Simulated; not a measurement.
## How the smearing shapes the phonons of In2Au (Fm-3m)

Does In2Au (Fm-3m) have a Kohn anomaly or a soft branch that a wide smearing hides?

Main program and level: unnamed code; DFT PBEsol, scalar-relativistic, plane waves, PAW; PAW set soft_1.

## (1) Starting point

It takes space group Fm-3m (No. 225, cubic). Conventional cell: a = 6.502 Å, b = 6.502 Å, c = 6.502 Å, α = 90.00°, β = 90.00°, γ = 90.00°. In has 4 Au at 2.82 Å nearest. Nearest to Au lie 8 In at 2.82 Å. Farther neighbours are not listed.

Structure file:

```cif
data_structure
_symmetry_space_group_name_H-M 'Fm-3m'
_symmetry_Int_Tables_number 225
_cell_length_a 6.5020
_cell_length_b 6.5020
_cell_length_c 6.5020
_cell_angle_alpha 90.000
_cell_angle_beta 90.000
_cell_angle_gamma 90.000
_cell_volume 274.88
loop_
_atom_site_label
_atom_site_type_symbol
_atom_site_symmetry_multiplicity
_atom_site_Wyckoff_symbol
_atom_site_fract_x
_atom_site_fract_y
_atom_site_fract_z
_atom_site_occupancy
In1 In 8 c 0.25000 0.75000 0.75000 1
Au1 Au 4 a 0.00000 0.00000 0.00000 1
```

## (2) Relaxing cell and atoms

Lattice constant and positions set the bands and the force constants, so the cell is relaxed first.

input.yaml

```yaml
crystal:
  lattice:
    - [0.0, 3.251, 3.251]
    - [3.251, 0.0, 3.251]
    - [3.251, 3.251, 0.0]
  atoms:
    - { symbol: In, position: [0.25, 0.25, 0.25] }
    - { symbol: In, position: [0.75, 0.75, 0.75] }
    - { symbol: Au, position: [0.0, 0.0, 0.0] }
kpoints:
  mp_grid: { grid: [8, 8, 8] }
hamiltonian:
  xc: pbesol
  pseudopotentials: { kind: paw, paw: { folder: soft_1 }, xc_functional: pbe }
scf:
  occupations: { method: gaussian, width: 0.1 }
output:
  forces: true
  stress: true
  eigenvalues: true
  write_density: true
  write_potential: true
  elf: true
  volumetric_format: npy
relax:
  adjacent_minimum: "off"
  f_tol: 0.005
  max_steps: 80
  cell: { stress_tol: 0.05 }
```

Launch:

```
$ dft run input.yaml --threads 4 --pin off --max-ram 12288MiB --backend cpu --events-out ev --progress --plain --runs-dir out
```

Numbers of over 12 decimals in the logs are rounded to 6 here.

The program printed:

```text
[the first part of the log is left out]
  E_paw        = -17863.731533  (= ΣΔE_a)
  E_vpaw       = -948.922976  (= ΣTr[D̂ρ^β])
  E_aug_tail   = 0.001850  (compensation charges beyond the density's cutoff)
  E_ewald      = -4807.665874
  E_core_change = 0.781334  (= ΣΔE_core)
  E_smearing   = -0.001825  (= −TS)
  E_closure    = -0.000000  (closes the sum)
  Σ components = -24060.550992   (vs F -24060.550992, Δ=0.00e0)
--- Forces (eV/Å), atoms counted from 1 ---
  atom   1  In     0.00000000     0.00000000     0.00000000
  atom   2  In    -0.00000000    -0.00000000    -0.00000000
  atom   3  Au     0.00000000    -0.00000000    -0.00000000
  max |Σ_I F_I| component: 2.78e-17 eV/Å
--- Stress (GPa, compression-positive) ---
        0.001725       0.000000       0.000000
        0.000000       0.001725       0.000000
        0.000000       0.000000       0.001725
  P = ⅓ Tr σ = 0.0017 GPa (0.017 kbar)
--- Band table (eV; the first three rows and the last of 29) ---
  k-point 0: bands = ["-93.9415", "-45.2255", "-45.2255", "-45.2255", "-2.2481", "-2.2481", "-2.1002", "-2.1002", "-2.1002", "-1.8315", "-1.8315", "-1.8315", "-1.6371", "-1.6371", "2.6413", "7.0000", "7.0000", "7.0000", "7.8512", "7.8512", "12.7695", "15.6167", "15.6167", "15.6167", "16.2694", "16.2694", "16.2694"]
  k-point 1: bands = ["-93.9415", "-45.2255", "-45.2255", "-45.2255", "-2.2255", "-2.2255", "-2.1001", "-2.0894", "-2.0894", "-1.8408", "-1.8408", "-1.8356", "-1.6621", "-1.6621", "2.8264", "6.8740", "7.0502", "7.0502", "7.8321", "7.8321", "12.3677", "14.0693", "14.9497", "14.9497", "16.3435", "16.7173", "16.7173"]
  k-point 2: bands = ["-93.9415", "-45.2256", "-45.2255", "-45.2255", "-2.1614", "-2.1614", "-2.0896", "-2.0589", "-2.0589", "-1.8678", "-1.8678", "-1.8572", "-1.7315", "-1.7315", "3.3632", "6.5932", "7.1617", "7.1617", "7.8035", "7.8035", "10.5578", "13.8630", "14.1696", "14.1696", "16.1295", "16.5904", "16.5904"]
  k-point 28: bands = ["-93.9415", "-45.2256", "-45.2256", "-45.2255", "-2.1080", "-2.1080", "-2.0963", "-2.0359", "-1.9490", "-1.9490", "-1.9083", "-1.8567", "-1.7989", "-1.7989", "6.1783", "6.1783", "7.1126", "7.2656", "7.6859", "8.0605", "8.6854", "8.6854", "10.4573", "16.1471", "16.1471", "17.5516", "18.2831"]
--- Relaxed structure (4 steps of the walk, 4 accepted, 1 SCFs on fresh bases) ---
  F+E_penalty+E_count = -24060.55099198 eV   max|allowed force component| = 1.226e-16 eV/Å   (the final SCF, on the basis selected at the relaxed cell)
  cell:  # Å, volume = 69.8543 Å³
    - [0, 3.268795, 3.268795]
    - [3.268795, 0, 3.268795]
    - [3.268795, 3.268795, 0]
  atoms:
    - { symbol: In, position: [0.25, 0.25, 0.25] }
    - { symbol: In, position: [0.750000, 0.750000, 0.750000] }
    - { symbol: Au, position: [0, 0, 0] }
```

Run time: 5.4 s. Hardware: 4 threads of Arm Neoverse V1, shared host; peak memory 0.4 GiB.

Relaxation path:

```
step  energy less that of the first step (eV)  largest force component (eV/Å)  pressure (GPa)  volume (Å³)
   1                                   0.0000                          0.0000            1.28        68.72
   2                                  -0.0008                          0.0000           -1.00        70.87
   3                                  -0.0042                          0.0000           -0.06        69.91
   4                                  -0.0042                          0.0000            0.00        69.85
   5                                  -0.0044                          0.0000            0.00        69.85
```

The log counts 1 steps on a newly chosen plane-wave basis, not all of them marked here; energy and pressure can jump at such steps.

```csv
"conventional cell, symmetrised",before,after,change
a (Å),6.502,6.538,+0.5 %
b (Å),6.502,6.538,+0.5 %
c (Å),6.502,6.538,+0.5 %
volume (Å³/atom),22.91,23.28,+1.7 %
```

The relaxed structure:

```xyz
3
Lattice="0.0000 3.2688 3.2688 3.2688 0.0000 3.2688 3.2688 3.2688 0.0000" Properties=species:S:1:pos:R:3 pbc="T T T"
In    1.6344    1.6344    1.6344
In    4.9032    4.9032    4.9032
Au    0.0000    0.0000    0.0000
```

Numbers from this step:

```yaml
pressure: 0.001725 GPa
volume_per_atom: 23.28 Å³/atom
metallic_on_mesh: yes
gap_on_the_k_mesh: 0 eV
```

Electrostatic potential energy in the ac plane of a cell with a along [110], b along [-110] and c along [001] of the cube at fractional y = 0.000, with atoms of In and Au within 0.2 Å of it. With pseudopotentials it is smooth inside the atoms' cores, unlike the true potential.

Ten even steps from '0' (-35 eV) to '9' (16 eV), each cell a mean:
```
00489999996100048999999610
13688767888411368876788841
67886323588866788632358886
99984211369999998421136999
99984111269999998411126999
99985212379999998521237999
99997544689999999754468999
99999888899999999988889999
99999999999999999999999999
99999999999999999999999999
99998767899999999876789999
99986323589999998632358999
99984211369999998421136999
99984111269999998411126999
88985212379988898521237998
45887544688644588754468864
01589888897300158988889730
00389999996100038999999610
```
Columns run along a (9.2 Å; values clipped at the 3rd and 97th percentile), rows up along c (6.5 Å), edges of the conventional cell, whose origin can differ from the input's. Atoms in or near the plane, at fractional coordinates: In at (0.25, 0.25), In at (0.75, 0.25), In at (0.25, 0.75), In at (0.75, 0.75), Au at (0.00, 0.00), Au at (0.50, 0.00).

Valence density in the ac plane of a cell with a along [110], b along [-110] and c along [001] of the cube at fractional y = 0.000, with atoms of In and Au within 0.2 Å of it. It is the smooth field of the valence electrons, not physical close to the nuclei.

Values in e/Å³, 10 rows by 16 columns, each cell a mean:
```
 8  2  0  0  0  0  1  6  8  2  0  0  0  0  1  6
 1  0  0  3  3  1  0  1  1  0  0  3  3  1  0  1
 0  0  1  6  8  2  0  0  0  0  1  6  8  2  0  0
 0  0  0  2  2  0  0  0  0  0  0  2  2  0  0  0
 0  0  0  0  0  0  0  0  0  0  0  0  0  0  0  0
 0  0  0  0  0  0  0  0  0  0  0  0  0  0  0  0
 0  0  0  3  3  1  0  0  0  0  0  3  3  1  0  0
 0  0  1  6  8  2  0  0  0  0  1  6  8  2  0  0
 2  1  0  2  2  1  0  1  2  1  0  2  2  1  0  1
10  2  0  0  0  0  1  8 10  2  0  0  0  0  1  8
```
Columns run along a (9.2 Å), rows up along c (6.5 Å), edges of the conventional cell, whose origin can differ from the input's. Atoms in or near the plane, at fractional coordinates: In at (0.25, 0.25), In at (0.75, 0.25), In at (0.25, 0.75), In at (0.75, 0.75), Au at (0.00, 0.00), Au at (0.50, 0.00).

ELF in the ac plane of a cell with a along [110], b along [-110] and c along [001] of the cube at fractional y = 0.000, with atoms of In and Au within 0.2 Å of it. It is the smooth field of the valence electrons, not physical close to the nuclei.

Values, 10 rows by 16 columns, each cell a mean:
```
0.57 0.40 0.31 0.26 0.25 0.29 0.36 0.53 0.57 0.40 0.31 0.26 0.25 0.29 0.36 0.53
0.35 0.31 0.24 0.18 0.15 0.23 0.30 0.34 0.35 0.31 0.24 0.18 0.15 0.23 0.30 0.34
0.23 0.25 0.23 0.07 0.03 0.21 0.25 0.23 0.23 0.25 0.23 0.07 0.03 0.21 0.25 0.23
0.08 0.15 0.24 0.22 0.20 0.24 0.19 0.09 0.08 0.15 0.24 0.22 0.20 0.24 0.19 0.09
0.02 0.07 0.18 0.25 0.25 0.21 0.10 0.02 0.02 0.07 0.18 0.25 0.25 0.21 0.10 0.02
0.03 0.08 0.20 0.24 0.24 0.22 0.11 0.03 0.03 0.08 0.20 0.24 0.24 0.22 0.11 0.03
0.11 0.18 0.24 0.18 0.15 0.24 0.20 0.12 0.11 0.18 0.24 0.18 0.15 0.24 0.20 0.12
0.26 0.27 0.23 0.07 0.03 0.20 0.26 0.26 0.26 0.27 0.23 0.07 0.03 0.20 0.26 0.26
0.40 0.33 0.26 0.21 0.20 0.24 0.31 0.38 0.40 0.33 0.26 0.21 0.20 0.24 0.31 0.38
0.64 0.42 0.31 0.28 0.26 0.31 0.37 0.57 0.64 0.42 0.31 0.28 0.26 0.31 0.37 0.57
```
Columns run along a (9.2 Å), rows up along c (6.5 Å), edges of the conventional cell, whose origin can differ from the input's. Atoms in or near the plane, at fractional coordinates: In at (0.25, 0.25), In at (0.75, 0.25), In at (0.25, 0.75), In at (0.75, 0.75), Au at (0.00, 0.00), Au at (0.50, 0.00).

The largest force is now zero by symmetry and the largest stress component 0.0017 GPa, small enough for phonons.

## (3) Phonons along a line: Fermi–Dirac smearing of 0.1 eV

The smearing blurs the Fermi surface that screens the phonons; a Fermi–Dirac width is an electronic temperature.

input.yaml

```yaml
crystal:
  lattice:
    - [0.0, 3.2687947237, 3.2687947237]
    - [3.2687947237, 0.0, 3.2687947237]
    - [3.2687947237, 3.2687947237, 0.0]
  atoms:
    - { symbol: In, position: [0.25, 0.25, 0.25] }
    - { symbol: In, position: [0.75, 0.75, 0.75] }
    - { symbol: Au, position: [0.0, 0.0, 0.0] }
kpoints:
  mp_grid: { grid: [12, 12, 12] }
hamiltonian:
  xc: pbesol
  pseudopotentials: { kind: paw, paw: { folder: soft_1 }, xc_functional: pbe }
scf:
  occupations: { method: fermi_dirac, width: 0.1 }
output:
  eigenvalues: true
phonons:
  method: dfpt
  qpoints:
    - [0, 0, 0]
    - [0.083333333, 0.0, 0.083333333]
    - [0.166666667, 0.0, 0.166666667]
    - [0.25, 0.0, 0.25]
    - [0.333333333, 0.0, 0.333333333]
    - [0.416666667, 0.0, 0.416666667]
    - [0.5, 0.0, 0.5]
```

The program printed:

```text
The run solves and reports these wavevectors of phonons.qpoints, in the list's order, at another value: [0.083333333, 0.0, 0.083333333] as [0.083333, 0.0, 0.083333], [0.166666667, 0.0, 0.166666667] as [0.166667, 0.0, 0.166667], [0.333333333, 0.0, 0.333333333] as [0.333333, 0.0, 0.333333], [0.416666667, 0.0, 0.416666667] as [0.416667, 0.0, 0.416667].
[...]
Crystal: 3 atoms, lattice volume = 69.854 Å³
Basis set: ecut = 420 eV, 1363 PW (Γ), exchange–correlation on 64×64×64 points (8 copies of the dense FFT grid, shifted against one another)
Bands: 27, of which v1, the nominal top of the filled ones, is band 23 counted from 1 (22 counted from 0)
Symmetry: 48 space group operations
k-points: 72 of 1728
[...]
SCF iter   1: F=—  HF=-24065.738040 eV  |F-HF|=—  |Δ(HF+E_count)|=         —  Δρ=1.55e-1  dr2=2.74e1  ethr=3.10e-3  ⟨swp⟩=6.0  Hψ=7822  notcnv=0
[...]
SCF iter  12: F=-24060.552151 eV  HF=-24060.552151 eV  |F-HF|=3.64e-12  |Δ(HF+E_count)|=  8.00e-11  Δρ=5.98e-8  dr2=2.85e-12  ethr=1.00e-12  ⟨swp⟩=5.6  Hψ=8606  notcnv=0
SCF 1 converged in 12 iterations: F = -24060.552151 eV  dr2 = 2.85e-12
[...]
NSCF: frozen V_eff on 72 k-points
WARN: eigensolver did not converge in 2 slots of this pass, the one above among them; of largest residual over every band (k=8): 1 band(s) unlocked (lowest unlocked band 26, counted from 0; max residual 1.56e-4 eV among the unlocked bands, 1.56e-4 eV over every band); of lowest unlocked band (k=8): band 26
[...]
DFPT response loops at q = (0, 0, 0) (fractional): preconditioner auto → Kerker (q_TF=auto, 2.535 Å⁻¹) (partly filled bands, converged f_vac=0.042); β = 1.00, the filter's whole step (`scf.mixing.beta` (0.50) is not read by the response loops under this deck's `scf.mixing.preconditioner`; to damp them name `kerker` or `kerker_dos`, under which they read `scf.mixing.beta`, and type it under 1.00, their step now; both keys bind the ground state too); Broyden in place of MSR1
[...]
SCF converged after 12 iterations
Free energy (F): -24060.552151 eV
[...]
Internal energy: -24060.514803 eV  (E = F + TS)
E sigma→0 (E₀):  -24060.533477 eV
Entropy (-TS):   -0.037348 eV (-12.449 meV/atom)
Fermi energy:    12.594384 eV
[...]
--- Band table (eV; the first three rows and the last of 72) ---
  k-point 0: bands = [... 19 lower, 7.8442, 12.7718, 15.6162, 15.6162, 15.6162, 16.2685, 16.2685, 16.2685]
  k-point 1: bands = [... 19 lower, 7.8351, 12.6467, 14.5398, 15.2298, 15.2298, 16.2676, 16.5790, 16.5790]
  k-point 2: bands = [... 19 lower, 7.8137, 11.8624, 13.8610, 14.6726, 14.6726, 16.3738, 16.7483, 16.7483]
  k-point 71: bands = [... 19 lower, 8.0550, 8.6823, 8.6823, 10.4560, 16.1475, 16.1475, 17.5511, 18.2833]
--- Phonons (Γ-DFPT): 2 representative perturbations + reference (Σ response iterations 6) ---
  ASR residual: 1.847e-4 → 0.000e0 eV/Å²; symmetrization residual: 9.627e-6 eV/Å²
  ASR residual per site (eV/Å²): 1.18e-5 1.18e-5 1.85e-4
  Γ frequencies (cm⁻¹): 0.00 0.00 0.00 116.35 116.35 116.35 120.74 120.74 120.74
  non-analytic LO–TO correction: not included (Born effective charges unavailable; polar crystals: no LO–TO splitting at Γ)
--- Phonons (arbitrary-q DFPT): 7 explicit q-points ---
  q = [0, 0, 0] (of the zone-centre solve; hermiticity 3.39e-6, symmetrization 3.75e-12): -0.00 0.00 0.00 116.35 116.35 116.35 120.74 120.74 120.74
  q = [0.083333, 0, 0.083333] (4 solved perturbations in 1608 linear systems a pass and spin channel, the states on 510 of 1728 k-point pairs; hermiticity 3.19e-6, symmetrization 6.12e-11): 12.73 12.73 24.91 110.65 110.65 111.81 120.98 125.64 125.64
[...]
sum rule: each row above includes the acoustic sum rule's correction from the zone centre's row sums; it moved no ω² by more than (0.51 cm⁻¹)²
```

The job ended after 8.5 min (4 threads; peak memory 2.5 GiB; 33 min of CPU time).

The column dr2 measures how far the density is from self-consistency, as an energy; F and HF (Harris–Foulkes) agree once it is small.

Each wavevector solved by linear response. Frequency against |q| along the line:

```csv
|q| along the line (Å⁻¹),mode 1 = mode 2 (cm⁻¹),mode 3 (cm⁻¹),mode 4 (cm⁻¹),mode 5 (cm⁻¹),mode 6 (cm⁻¹),mode 7 (cm⁻¹),mode 8 = mode 9 (cm⁻¹)
0.000,0,0,116,116,116,121,121
0.160,12.7,24.9,111,111,112,121,126
0.320,23.9,49.8,103,103,106,124,132
0.480,33.3,69.9,95.6,95.6,98.8,129,139
0.641,42.2,82.7,87.5,87.5,89.3,133,143
0.801,50.4,80.2,80.2,80.5,89.1,136,147
0.961,54.2,76.8,76.9,76.9,90.3,136,148
```

## (4) Wavevectors along a line: Fermi–Dirac smearing of 0.25 eV

Each wavevector is solved by itself, so no interpolation smooths a dip of the branch.

Edit input.yaml of step 3 so:

```diff
@@ -15,3 +15,3 @@
 scf:
-  occupations: { method: fermi_dirac, width: 0.1 }
+  occupations: { method: fermi_dirac, width: 0.25 }
 output:
```

Wider smearing eases the sum over k-points of a metal but moves the result away from its zero-temperature value.

The program printed:

```text
band count auto-derived: 29 (N_el = 45.0; filled up to band 23; 27 by the electrons, moments and atoms)
[...]
Crystal: 3 atoms, lattice volume = 69.854 Å³
Basis set: ecut = 420 eV, 1363 PW (Γ), exchange–correlation on 64×64×64 points (8 copies of the dense FFT grid, shifted against one another)
Bands: 29, of which v1, the nominal top of the filled ones, is band 23 counted from 1 (22 counted from 0)
Symmetry: 48 space group operations
k-points: 72 of 1728
[...]
SCF iter   1: F=—  HF=-24065.845354 eV  |F-HF|=—  |Δ(HF+E_count)|=         —  Δρ=1.56e-1  dr2=2.77e1  ethr=3.10e-3  ⟨swp⟩=5.7  Hψ=8330  notcnv=0
[...]
SCF iter  12: F=-24060.643006 eV  HF=-24060.643006 eV  |F-HF|=3.64e-12  |Δ(HF+E_count)|=  8.00e-11  Δρ=4.75e-8  dr2=1.52e-12  ethr=1.00e-12  ⟨swp⟩=5.4  Hψ=8498  notcnv=0
SCF 1 converged in 12 iterations: F = -24060.643006 eV  dr2 = 1.52e-12
[...]
WARN: eigensolver did not converge (k=42): 1 band(s) unlocked after 20 sweeps at ethr=1.90e-12 eV (storage-precision floor; scheduled 1.00e-12 eV) (lowest unlocked band 28, counted from 0; max residual 6.16e-5 eV among the unlocked bands, 6.16e-5 eV over every band; other slots of this pass that fall short are told together in one closing line; warning suppressed until the next SCF loop or pass starts)
[...]
SCF converged after 12 iterations
Free energy (F): -24060.643006 eV
[...]
Internal energy: -24060.431463 eV  (E = F + TS)
E sigma→0 (E₀):  -24060.537235 eV
Entropy (-TS):   -0.211543 eV (-70.514 meV/atom)
Fermi energy:    12.604977 eV
[...]
--- Band table (eV; the first three rows and the last of 72) ---
  k-point 0: bands = [... 19 lower, 7.8432, 12.7730, 15.6167, 15.6167, 15.6167, 16.2683, 16.2683, 16.2683, ... 2 higher]
  k-point 1: bands = [... 19 lower, 7.8341, 12.6477, 14.5399, 15.2301, 15.2301, 16.2676, 16.5790, 16.5790, ... 2 higher]
  k-point 2: bands = [... 19 lower, 7.8127, 11.8629, 13.8614, 14.6728, 14.6728, 16.3741, 16.7486, 16.7486, ... 2 higher]
  k-point 71: bands = [... 19 lower, 8.0541, 8.6822, 8.6822, 10.4559, 16.1480, 16.1480, 17.5512, 18.2833, ... 2 higher]
[...]
ASR residual: 4.123e-4 → 0.000e0 eV/Å²; symmetrization residual: 1.164e-5 eV/Å²
  ASR residual per site (eV/Å²): 1.51e-5 1.51e-5 4.12e-4
  Γ frequencies (cm⁻¹): 0.00 0.00 0.00 117.29 117.29 117.29 120.56 120.56 120.56
[...]
--- Phonons (arbitrary-q DFPT): 7 explicit q-points ---
[...]
```

Run time: 8.9 min. Hardware: 4 threads; peak memory 2.6 GiB; 35 min of CPU time.

Each wavevector solved by linear response. Table of frequency by |q| along the line:

```csv
|q| along the line (Å⁻¹),mode 1 = mode 2 (cm⁻¹),mode 3 (cm⁻¹),mode 4 (cm⁻¹),mode 5 (cm⁻¹),mode 6 (cm⁻¹),mode 7 (cm⁻¹),mode 8 = mode 9 (cm⁻¹)
0.000,0,0,117,117,117,121,121
0.160,12.8,25.6,111,111,114,121,126
0.320,23.9,49.6,104,104,107,124,133
0.480,33.4,69.5,95.7,95.7,99.1,129,139
0.641,42.2,83.0,87.6,87.6,89.6,134,144
0.801,49.9,80.4,80.4,80.6,90.0,138,147
0.961,53.5,76.8,77.1,77.1,91.9,139,148
```

Against step 3 (now smearing width 0.25 eV), the free energy moves by -30.3 meV an atom.

[end of part 1 of 2]

[Logs are printed without paths, hosts, clocks, repeated set-up lines and the standing remarks that a program may print on its own settings, such as how far it seeks lower states.]

[Hosts, paths, dates, database ids (printed as entryN), source tags and the programs' standing remarks are cut or masked in the printed files.]
